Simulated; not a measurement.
## BaH2 (model cell, started as rutile), mode at Γ of 140.9i cm⁻¹, pattern of space group no. 58: energy from the parent against largest atomic shift, fitted and tested on a withheld row

System: BaH2 (model cell, started as rutile), mode at Γ of 140.9i cm⁻¹, pattern of space group no. 58, 2 Ba and 4 H in the cell. Cell as run: a = 5.768, b = 5.768, c = 4.349 Å, angles 90.0, 90.0, 90.0°, 6 atoms. From the study “BaH2 (model cell, started as rutile): a soft mode frozen in”.

Method: DFT PBEsol, scalar-relativistic, plane waves, PAW. Settings shared by all rows: cutoff 420 eV, 4×4×6 k-mesh. Each path keeps the symmetry of its pattern, so a lower phase may lie along a pattern not tried. The volume moved by more than a tenth on the k mesh of the start, so the energy gain is rough. Spin-orbit coupling is left out, which can matter for the heavy elements here. The starting cell was built on a prototype and not taken from a measurement, so the phase need not exist.

The table, with one value held back:

```csv
largest atomic shift (Å),energy from the parent (meV/atom)
0,0.000
0.04,-0.039
0.08,-0.151
0.14,-0.429
0.22,-0.875
0.32,-1.140
0.45,0.244
0.6,?
```

**Question.** What energy from the parent should the row at largest atomic shift = 0.6 Å hold? Fit a suitable law to the other rows.

**Law.** Measured from the parent, where it is zero, the energy is expanded in even powers of the amplitude, as for a mode whose two signs are alike. In symbols, E = c2 u² + c4 u⁴ + c6 u⁶, with energy from the parent in meV/atom.

**Fit.** Least squares on 6 rows gives c2 = -24.4858, c4 = 134.021 and c6 = -35.3254.

| largest atomic shift (Å) | computed | fit | computed − fit |
| --- | --- | --- | --- |
| 0.04 | -0.039 | -0.0388 | -0.0002 |
| 0.08 | -0.151 | -0.1512 | 0.0002 |
| 0.14 | -0.429 | -0.4287 | -0.0003 |
| 0.22 | -0.875 | -0.8752 | 0.0002 |
| 0.32 | -1.140 | -1.1400 | 0.0000 |
| 0.45 | 0.244 | 0.2440 | 0.0000 |

The quadratic term is negative, so the parent is unstable along this mode; the fit's minimum lies at u = 0.308 Å, 1.15 meV/atom down.

**Prediction.** At largest atomic shift = 0.6 Å the law predicts 6.9061 meV/atom. The computed value is 6.914 meV/atom, 0.0079 above the prediction (0.1 % of it). The row lies beyond the fitted rows, so this is an extrapolation. The miss is 44 times the rms residual of the fit, 0.0002.

Wall times in the study that this comes from, which may hold more runs than are used here (PBEsol, BaH2, 6 atoms, cutoff 420 eV), all on 8 threads of Arm Neoverse V2, shared host:

| run | k-mesh | q-mesh | runs | wall time |
| --- | --- | --- | --- | --- |
| SCF | 4×4×4 | – | 1 | 1.1 s |
| cell relaxation | 4×4×6 | – | 6 | 1.4 to 26 s each |
| DFPT phonons and Raman tensors | 4×4×6 | 1×1×2 | 1 | 64 s |
| SCF | 4×4×6 | – | 36 | 0.51 to 1.4 s each |
| DFPT phonons and Raman tensors | 4×4×6 | – | 3 | 70 s to 2 min each |

[Logs are printed without paths, hosts, clocks, repeated set-up lines and the standing remarks that a program may print on its own settings, such as how far it seeks lower states.]

[Hosts, paths, dates, database ids (printed as entryN), source tags and the programs' standing remarks are cut or masked in the printed files.]
